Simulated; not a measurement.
# One crystal, many levels of theory: GeH (chair monolayer)

Wanted: a ladder of band gaps for GeH (chair monolayer), from density functionals to G0W0.

Main program and level: unnamed code; density functionals, hybrids and G0W0, plane waves, PAW.

### 1. Set-up

The cell holds 4 atoms: 2 Ge and 2 H. Its edges and angles: a = 4.043 Å, b = 4.043 Å, c = 30.900 Å, α = 90.0°, β = 90.0°, γ = 120.0°. Vacuum lies along c.

The structure was relaxed with PBE-D3(BJ). The runs that relaxed it are not among those shown. The Coulomb interaction is cut off across the vacuum.

The logs state that the PAW files were generated under PBE.

### 2. PBE on the 6×6×1 mesh

Levels along a band path and on the mesh show where this functional puts the band edges.

This step: DFT, PBE, plane waves, PAW; PAW set soft_1.

input.yaml reads:

```yaml
crystal:
  lattice:
    - [4.0431653159, 0.0, 0.0]
    - [-2.0215826579, 3.5014838753, 0.0]
    - [0.0, 0.0, 30.9]
  atoms:
    - { symbol: Ge, position: [0.3333333333, 0.6666666667, 0.5119965638] }
    - { symbol: Ge, position: [0.6666666667, 0.3333333333, 0.4880034362] }
    - { symbol: H, position: [0.3333333333, 0.6666666667, 0.5621445793] }
    - { symbol: H, position: [0.6666666667, 0.3333333333, 0.4378554207] }
  periodic: [true, true, false]
kpoints:
  mp_grid: { grid: [6, 6, 1] }
  band_path:
    path:
      - [0, 0, 0]
      - [0.5, 0, 0]
      - [0.3333333333333, 0.3333333333333, 0]
      - [0, 0, 0]
    npoints: 10
hamiltonian:
  xc: pbe
  pseudopotentials: { kind: paw, paw: { folder: soft_1 } }
scf:
  occupations: { method: fermi_dirac, width: 0.02 }
  n_extra_bands: 5
output:
  eigenvalues: true
  forces: true
  stress: true
  write_density: true
  write_potential: true
  elf: true
  volumetric_format: npy
```

Run with:

```sh
$ dft run input.yaml --threads 4 --pin off --max-ram 17510MiB --backend cpu --events-out ev --progress --plain --runs-dir out
```

Numbers of over 12 decimals in the logs are rounded to 6 here.

Log:

```text
scf.n_extra_bands = 5 over 15 filled bands (N_el = 30.0): the run solves 20 bands
Engine: dft, x86_64-unknown-linux-gnu
Pseudopotentials: kind: paw
Pseudopotential: Ge, paw, valence charge 14, recommended cutoff 420 eV (normal), soft_1/Ge.paw
Pseudopotential: H, paw, valence charge 1, recommended cutoff 420 eV (normal), soft_1/H.paw
Functional definition: PBE
  parameter kappa = 0.804
  parameter beta = 0.066725
  exchange = pbe_x(kappa = kappa, mu = beta*pi^2/3)
  correlation = pbe_c(beta = beta)
Crystal: 4 atoms, lattice volume = 437.454 Å³
Basis set: ecut = 420 eV, 8575 PW (Γ), exchange–correlation on 60×60×432 points (8 copies of the dense FFT grid, shifted against one another)
Bands: 20, of which v1, the nominal top of the filled ones, is band 15 counted from 1 (14 counted from 0)
Symmetry: 12 space group operations
Space group: P-3m1 (ITA 164), of the structure as read, at distance tolerance 7.6e-5 Å
k-points: 7 of 36
Non-local potential: Ge, projectors of the file, l = 0: 2, l = 1: 2, l = 2: 3, l = 3: 1
Non-local potential: H, projectors of the file, l = 0: 2, l = 1: 1
PAW form: soft (Blöchl's): semilocal exchange-correlation on the pseudo side does not see the compensation charge
PAW one-centre angular grid: Ge, 590 points (default); XC on 64 Gauss nodes
PAW one-centre angular grid: H, 110 points (default); XC on 64 Gauss nodes
Initial density: superposition of atomic densities (neutral atoms: chi_scale 0, normalization atom)
Initial wavefunctions: pseudopotential atomic-orbital guess
Functional: x = pbe(κ = 0.804, μ = 0.219515), c = pbe(β = 0.066725)
SCF iter   1: F=—  HF=-8621.824681 eV  |F-HF|=—  |Δ(HF+E_count)|=         —  Δρ=2.22e-2  dr2=1.83e0  ethr=3.10e-3  ⟨swp⟩=10.4  Hψ=934  notcnv=0
preconditioner: auto → none  [insulator: Δε(μ)=1.178 eV  Ē_g=10.029 eV  σ=0.020 eV  W_gap=1.00  n_scr=16 (ndim 8)  ℏωp=5.6 eV  f_vac=0.792  D(μ)=0.00/eV (n_scr^D=0)  ε∞_Penn≈1.3]
SCF iter   2: F=—  HF=-8621.358039 eV  |F-HF|=—  |Δ(HF+E_count)|=   4.67e-1  Δρ=8.44e-3  dr2=2.53e-1  ethr=3.10e-3  ⟨swp⟩=3.1  Hψ=265  notcnv=0  defer=7
SCF iter   3: F=—  HF=-8621.301753 eV  |F-HF|=—  |Δ(HF+E_count)|=   5.63e-2  Δρ=1.30e-3  dr2=5.26e-3  ethr=8.42e-4  ⟨swp⟩=4.0  Hψ=265  notcnv=0  defer=7
SCF iter   4: F=—  HF=-8621.300119 eV  |F-HF|=—  |Δ(HF+E_count)|=   1.63e-3  Δρ=4.61e-4  dr2=3.67e-4  ethr=1.75e-5  ⟨swp⟩=3.3  Hψ=250  notcnv=0  defer=7
SCF iter   5: F=—  HF=-8621.300257 eV  |F-HF|=—  |Δ(HF+E_count)|=   1.38e-4  Δρ=5.93e-5  dr2=1.09e-5  ethr=1.22e-6  ⟨swp⟩=2.3  Hψ=228  notcnv=0  defer=7
SCF iter   6: F=—  HF=-8621.300256 eV  |F-HF|=—  |Δ(HF+E_count)|=   5.77e-7  Δρ=2.28e-5  dr2=1.49e-6  ethr=3.63e-8  ⟨swp⟩=3.0  Hψ=272  notcnv=0  defer=7
SCF iter   7: F=-8621.300256 eV  HF=-8621.300256 eV  |F-HF|=7.93e-9  |Δ(HF+E_count)|=   4.59e-7  Δρ=3.49e-6  dr2=3.70e-8  ethr=3.33e-10  ⟨swp⟩=21.7  Hψ=1534  notcnv=0
SCF 1 converged in 7 iterations: F = -8621.300256 eV  dr2 = 3.70e-8
[...]
NSCF: frozen V_eff on 31 k-points
WARN: The output density's exchange-correlation potential varies sharply where the density is thin. Do not read a vacuum level from v_tot or v_xc, or from such a field of the output density. On a cell that repeats whose density bears no net charge and no dipole along the vacuum's axis use v_es (v_loc + v_h of the components); under efield.dipole_correction with no amplitude use v_es + v_field, which holds any externa [...]
SCF converged after 7 iterations
Free energy (F): -8621.300256 eV
Harris-Foulkes:  -8621.300256 eV  (|F-HF|=7.93e-9)
Internal energy: -8621.300256 eV  (E = F + TS)
E sigma→0 (E₀):  -8621.300256 eV
Fermi energy:    -4.325509 eV
--- Per-component energies (eV) ---
  E_band       = -673.029442
  E_kinetic    = 210.767142
  E_local      = -44079.379839  (includes V_loc(G=0)·N_el)
  E_nonlocal   = 438.343224
  E_hartree    = 21748.348920
  E_xc         = -159.686582
  E_vxc        = -151.308490  (∫ρ·V_xc dr)
  E_paw        = -4029.903008  (= ΣΔE_a)
  E_vpaw       = -588.135724  (= ΣTr[D̂ρ^β])
  E_aug_tail   = -0.001846  (compensation charges beyond the density's cutoff)
  E_ewald      = 17250.211733
  E_smearing   = -0.000000  (= −TS)
  E_closure    = 0.000000  (closes the sum)
  Σ components = -8621.300256   (vs F -8621.300256, Δ=0.00e0)
--- Forces (eV/Å), atoms counted from 1 ---
  atom   1  Ge    -0.00000000     0.00000000     0.00745125
  atom   2  Ge     0.00000000    -0.00000000    -0.00745125
  atom   3  H      0.00000000     0.00000000     0.01759080
  atom   4  H     -0.00000000    -0.00000000    -0.01759080
  max |Σ_I F_I| component: 9.25e-18 eV/Å
--- 2D stress c σ (N/m, compression-positive) ---
        0.410945       0.000000       0.000000
        0.000000       0.410945       0.000000
        0.000000       0.000000       0.000000
  P = ½ c Tr σ = 0.4109 N/m
--- Band table (eV; the first three rows and the last of 7) ---
  k-point 0: bands = [... 11 lower, -11.1265, -7.3873, -4.8845, -4.8845, -3.7804, -1.1088 (-1.1088°), -0.7353, -0.7353, ... 1 higher]
  k-point 1: bands = [... 11 lower, -11.1720, -7.4174, -6.8983, -5.4042, -2.4412, -0.8710 (-0.8710°), -0.7338 (-0.7338°), 0.0902, ... 1 higher]
  k-point 2: bands = [... 11 lower, -11.7382, -8.3361, -7.5320, -6.1237, -2.7966, -0.6773, -0.2744 (-0.2743°), 0.7173, ... 1 higher]
  k-point 6: bands = [... 11 lower, -13.3103, -8.1393, -7.9512, -7.9512, -0.5610, -0.3289, -0.3289, 1.9616, ... 1 higher]
  ° read free of the cell's end (the report's vacuum.weakly_bound_levels)
```

Elapsed: 1.2 s, on 4 threads of AMD EPYC 9R45, shared host; peak memory 0.73 GiB.

In the SCF lines HF is the Harris–Foulkes energy and dr2 the Hartree energy of the density residual, in eV; the loop may stop once dr2 is under the threshold and the program's other checks hold. Hψ counts applications of the Hamiltonian.

This step gave:

```yaml
filled_bands: 15
gap: 1.104 eV
valence_top_at: Γ
conduction_bottom_at: Γ
least_direct_gap: 1.104 eV
cell_height: 30.90 Å
thickness_between_outer_atoms: 3.841 Å
ionisation_potential_top_face: 4.884 eV
electron_affinity_top_face: 3.780 eV
```

Over mesh and path the gap is 1.104 eV, direct, at k = Γ. The program's warnings for this run: xc potential rough in thin density.

### 3. PBE+SOC on the 6×6×1 mesh

This run has two-component orbitals with spin-orbit coupling.

This step: DFT, PBE with spin-orbit coupling, plane waves, PAW; PAW set soft_1.

input.yaml: that of step 2 with these lines changed.

```diff
@@ -14,14 +14,13 @@
   band_path:
-    path:
-      - [0, 0, 0]
-      - [0.5, 0, 0]
-      - [0.3333333333333, 0.3333333333333, 0]
-      - [0, 0, 0]
-    npoints: 10
+    path: [[0.0, 0.0, 0.0], [0.5, 0.0, 0.0], [0.3333333333, 0.3333333333, 0.0]]
+    npoints: 1
 hamiltonian:
   xc: pbe
-  pseudopotentials: { kind: paw, paw: { folder: soft_1 } }
+  pseudopotentials: { kind: paw_fr, paw: { folder: soft_1 } }
 scf:
   occupations: { method: fermi_dirac, width: 0.02 }
-  n_extra_bands: 5
+  n_extra_bands: 10
+magnetization:
+  noncollinear: true
+  spin_orbit: true
 output:
@@ -30,5 +29 @@
   stress: true
-  write_density: true
-  write_potential: true
-  elf: true
-  volumetric_format: npy
```

Log:

```text
[...]
non-collinear run that drives no moment, with spin-orbit: no starting moment large enough to seed its density (crystal.atoms[].spin), no starting occupations that ask for one, no magnetisation constraint and no magnetic field, so the semilocal B_xc is pinned to zero
Crystal: 4 atoms, lattice volume = 437.454 Å³
Basis set: ecut = 420 eV, 8575 PW (Γ), exchange–correlation on 60×60×432 points (8 copies of the dense FFT grid, shifted against one another)
Bands: 40, of which v1, the nominal top of the filled ones, is band 30 counted from 1 (29 counted from 0)
Symmetry: 12 space group operations + 12 with time reversal
[...]
k-points: 7 of 36
Projection manifold: j_resolved (fully-relativistic pseudo-atomic orbitals)
[...]
atom   2  Ge     0.00000000    -0.00000000    -0.00788402
  atom   3  H      0.00000000     0.00000000     0.01577836
  atom   4  H     -0.00000000    -0.00000000    -0.01577836
  max |Σ_I F_I| component: 3.61e-20 eV/Å
--- 2D stress c σ (N/m, compression-positive) ---
        0.404332       0.000000       0.000000
        0.000000       0.404332       0.000000
        0.000000       0.000000       0.000000
  P = ½ c Tr σ = 0.4043 N/m
--- Band table (eV; the first three rows and the last of 7) ---
  k-point 0: bands = [... 26 lower, -4.9789, -4.9789, -4.7899, -4.7899, -3.7794, -3.7794, -1.1145 (-1.1145°), -1.1145 (-1.1145°), ... 6 higher]
  k-point 1: bands = [... 26 lower, -6.8982, -6.8982, -5.4028, -5.4028, -2.4416, -2.4416, -0.8720 (-0.8720°), -0.8720 (-0.8720°), ... 6 higher]
  k-point 2: bands = [... 26 lower, -7.5342, -7.5342, -6.1225, -6.1225, -2.7959, -2.7959, -0.6766, -0.6766, ... 6 higher]
  k-point 6: bands = [... 26 lower, -7.9628, -7.9628, -7.9287, -7.9287, -0.5605, -0.5605, -0.3408, -0.3408, ... 6 higher]
  ° read free of the cell's end (the report's vacuum.weakly_bound_levels)
[key lines of the parts left out:]
SCF converged after 7 iterations
Magnetization: |M| = 0.0000 μB,  M = (+0.0000, +0.0000, +0.0000) μB
Free energy (F): -8621.498322 eV
Fermi energy:    -4.284632 eV
```

Run time: 3.9 s. Hardware: 4 threads; peak memory 1.5 GiB.

This step gave:

```
gap                             : 1.010 eV
valence top at                  : Γ
conduction bottom at            : Γ
least direct gap                : 1.010 eV
cell height                     : 30.90 Å
thickness between outer atoms   : 3.841 Å
ionisation potential (top face) : 4.790 eV
electron affinity (top face)    : 3.779 eV
```

Over mesh and listed points the gap is 1.010 eV, direct, at k = Γ. PBE+SOC against PBE: 1.010 − 1.104 = −0.094 eV, with the same mesh, set of files (read in its fully relativistic form for the spin-orbit run) and cutoff, and both edges at the same k points. The spin-orbit run sees mesh and listed points alone, so its gap is an upper bound: the coupling can move an edge off these points, and the change over the zone, its sign included where it is small, is not known.

### 4. HSE06 on the 3×3×1 mesh

HSE06 mixes in a quarter of exact exchange at short range.

This step: DFT, HSE06, plane waves, PAW; PAW set soft_1.

input.yaml: that of step 3 with these lines changed.

```diff
@@ -12,3 +12,3 @@
 kpoints:
-  mp_grid: { grid: [6, 6, 1] }
+  mp_grid: { grid: [3, 3, 1] }
   band_path:
@@ -17,13 +17,8 @@
 hamiltonian:
-  xc: pbe
-  pseudopotentials: { kind: paw_fr, paw: { folder: soft_1 } }
+  xc: hse06
+  pseudopotentials: { kind: paw, paw: { folder: soft_1 } }
 scf:
-  occupations: { method: fermi_dirac, width: 0.02 }
-  n_extra_bands: 10
-magnetization:
-  noncollinear: true
-  spin_orbit: true
+  occupations: { method: fixed }
+  n_extra_bands: 5
 output:
   eigenvalues: true
-  forces: true
-  stress: true
```

Log:

```text
[...]
davidson cushion auto → on  (no smearing: the cushion is to keep the highest requested band from converging to the state above it; pin scf.eigensolver.cushion to override)
Crystal: 4 atoms, lattice volume = 437.454 Å³
Basis set: ecut = 420 eV, 8575 PW (Γ)
Bands: 20, of which v1, the nominal top of the filled ones, is band 15 counted from 1 (14 counted from 0)
Symmetry: 12 space group operations
[...]
k-points: 3 of 9
[...]
Internal energy: -8622.819229 eV  (E = F + TS)
E sigma→0 (E₀):  -8622.819229 eV
Fermi energy:    -5.275886 eV
[...]
--- Band table (eV) ---
  k-point 0: bands = [... 11 lower, -12.1067, -8.0837, -5.2759, -5.2759, -3.2914, -0.8063, -0.3528, -0.2461, ... 1 higher]
  k-point 1: bands = [... 11 lower, -12.7220, -9.0200, -8.2376, -6.6003, -2.3884, -0.2689, 0.1731, 0.9090, ... 1 higher]
  k-point 2: bands = [... 11 lower, -14.4441, -8.7279, -8.6777, -8.6777, -0.1886, 0.1793, 0.1793, 2.5545, ... 1 higher]
  the weakly bound empty levels are not read free of the cell's end (exact_exchange)
[key lines of the parts left out:]
Free energy (F): -8622.819229 eV
```

Wall time 9.5 s (4 threads); peak memory 1 GiB.

Numbers from this step:

```
gap                             : 1.984 eV
valence top at                  : Γ
conduction bottom at            : Γ
least direct gap                : 1.984 eV
ionisation potential (top face) : 5.276 eV
electron affinity (top face)    : 3.291 eV
exact-exchange fraction         : 0.25
```

Over mesh and listed points the gap is 1.984 eV, direct, at k = Γ. HSE06 against PBE: 1.984 − 1.104 = +0.880 eV. The runs also differ in mesh (6×6×1 and 3×3×1), so how much of this comes from the functional alone is not known.

### 5. G0W0@PBE, 3×3×1 mesh, 351 empty bands, screening to 50 eV, PAW set soft_1 files

G0W0 replaces the xc potential by a self-energy built once from the orbitals of the start. Levels are corrected in the window of bands that the input names, at points of the mesh.

This step: G0W0 on PBE, plane waves, PAW; PAW set soft_1.

input.yaml: that of step 4 with these lines changed.

```diff
@@ -13,7 +13,4 @@
   mp_grid: { grid: [3, 3, 1] }
-  band_path:
-    path: [[0.0, 0.0, 0.0], [0.5, 0.0, 0.0], [0.3333333333, 0.3333333333, 0.0]]
-    npoints: 1
 hamiltonian:
-  xc: hse06
+  xc: pbe
   pseudopotentials: { kind: paw, paw: { folder: soft_1 } }
@@ -21,4 +18,8 @@
   occupations: { method: fixed }
-  n_extra_bands: 5
-output:
-  eigenvalues: true
+  convergence: { dr2_threshold: 1.0e-10 }
+gw:
+  n_empty_bands: 351
+  ecut_chi: 50.0
+  qp_bands: [v2, c2]
+  qp_kpoints: band_edges
+  screening: { model: contour_deformation }
```

Log:

```text
[...]
Crystal: 4 atoms, lattice volume = 437.454 Å³
Basis set: ecut = 420 eV, 8575 PW (Γ)
Bands: 19, of which v1, the nominal top of the filled ones, is band 15 counted from 1 (14 counted from 0)
Symmetry: 12 space group operations
[...]
k-points: 3 of 9
[...]
0    16     -3.7236    -9.6294    -3.7803   -13.9437  0.6855    -3.1660    -3.1895  root
     0    17     -1.0820    -3.2046    -2.6868    -6.0481  0.7368    -0.9236    -0.9252  root
     1    14     -7.4765   -16.1348     2.9810   -12.6572  0.6623    -7.9940    -7.9732  root
     1    15     -6.0460   -15.4134     2.1208   -13.0719  0.6703    -6.2699    -6.2667  root
     1    16     -2.7267    -7.3909    -3.8219   -11.4765  0.6876    -2.4582    -2.4632  root
     1    17     -0.6316    -4.6091    -3.5716    -8.3877  0.6868    -0.4259    -0.4246  root
[key lines of the parts left out:]
SCF converged after 9 iterations
Free energy (F): -8620.936035 eV
Fermi energy:    -4.802616 eV
```

Run time: 6.4 s. Hardware: 4 threads; peak memory 1.8 GiB.

This step gave:

```
bands summed                                    : 366
plane waves in the screening matrix             : 365
G0W0 gap over the corrected points              : 1.766 eV
k of the valence top                            : 0, 0, 0
k of the conduction bottom                      : 0, 0, 0
starting gap on the mesh                        : 1.079 eV
Z at the valence top                            : 0.6805
Z at the conduction bottom                      : 0.6855
least direct G0W0 gap over the corrected points : 1.766 eV
```

Over 2 of 3 irreducible mesh points the G0W0 gap is 1.766 eV, direct, at k = Γ. The PBE gap of this run on the mesh is 1.079 eV. The two states that bound the G0W0 gap lie that far apart at the start, so the correction of the gap is 1.766 − 1.079 = +0.687 eV.

### 6. The ladder

Each gap is the least one over the points named; times are wall times on shared hosts, not benchmarks. A G0W0 time includes the run's own self-consistent start. Runs with listed points see these and the mesh alone, so an edge that moves elsewhere is missed. Rows marked * are further runs, not shown as steps, whose inputs differ from the G0W0 step on the same start in the columns given; solver thresholds can differ too.

```
    level   mesh       files, cutoff  bands summed, screening                          points  gap (eV)  valence top  conduction bottom  least direct gap (eV)   time
      PBE  6×6×1  soft_1 PAW, 420 eV                        -                   mesh and path     1.104            Γ                  Γ                  1.104  1.2 s
  PBE+SOC  6×6×1  soft_1 PAW, 420 eV                        -          mesh and listed points     1.010            Γ                  Γ                  1.010  3.9 s
    HSE06  3×3×1  soft_1 PAW, 420 eV                        -          mesh and listed points     1.984            Γ                  Γ                  1.984  9.5 s
G0W0@PBE*  3×3×1  soft_1 PAW, 420 eV               162, 28 eV  2 of 3 irreducible mesh points     1.624            Γ                  Γ                  1.624  2.5 s
 G0W0@PBE  3×3×1  soft_1 PAW, 420 eV               366, 50 eV  2 of 3 irreducible mesh points     1.766            Γ                  Γ                  1.766  6.4 s
```

### 7. Outcome

| Item | Value |
| --- | --- |
| PBE, over mesh and path | 1.104 eV |
| PBE+SOC, over mesh and listed points | 1.010 eV |
| HSE06, over mesh and listed points | 1.984 eV |
| G0W0@PBE (366 bands, 3×3×1), over 2 of 3 irreducible mesh points | 1.766 eV |
| known limits | finite bands, screening cutoff and k mesh; no spin-orbit coupling in G0W0; screening cutoff under 40 eV in some runs |

**Reading.** The rows run from 1.010 eV (PBE+SOC) to 1.984 eV (HSE06). They differ in mesh, bands and screening cutoff of G0W0 and the points over which the gap was sought as well as in level, so only pairs that share these are like for like. PBE+SOC against PBE: 1.010 − 1.104 = −0.094 eV, with the same mesh, set of files (read in its fully relativistic form for the spin-orbit run) and cutoff, and both edges at the same k points. The spin-orbit run sees mesh and listed points alone, so its gap is an upper bound: the coupling can move an edge off these points, and the change over the zone, its sign included where it is small, is not known. G0W0@PBE (366 bands, 3×3×1) moves the gap of its own start on the mesh by 1.766 − 1.079 = +0.687 eV, between the same two levels. Both edges that PBE shows over mesh and path lie at k points where levels were corrected. Levels at other points were not corrected, so a lower G0W0 gap elsewhere in the zone is not ruled out. What spin-orbit coupling does to the G0W0 levels was not computed, so no sum with the G0W0 gap is formed. For G0W0@PBE: from 162 bands and 28 eV to 366 bands and 50 eV the gap moves by 1.766 − 1.624 = +0.142 eV; bands and screening cutoff rise together, so their parts are not told apart. Two runs can't test a law of convergence, so the limit is not known. The G0W0 runs are scalar-relativistic. No pair of G0W0 runs that differ in the mesh alone is shown (3×3×1 is a supercell whose nearest images lie 12 Å apart), so the error from the mesh is not known here. G0W0 is shown with one set of atomic data (soft_1 PAW), so the error from the files is not known here. A screening cutoff under 40 eV is crude: G0W0@PBE with 162 bands at 28 eV.

[Paths, hosts, dates, memory and timing lines, banners, echoed tables and standing remarks are left out of the program output.]

[Logs are printed without paths, hosts, clocks, repeated set-up lines and the standing remarks that a program may print on its own settings, such as how far it seeks lower states.]

[Runs of the session that timed out or met a known fault of the program may be left out.]

[Cells called generated may have been cut or substituted from an entry of the Crystallography Open Database or the Materials Project.]

[Hosts, paths, dates, database ids (printed as entryN), source tags and the programs' standing remarks are cut or masked in the printed files.]
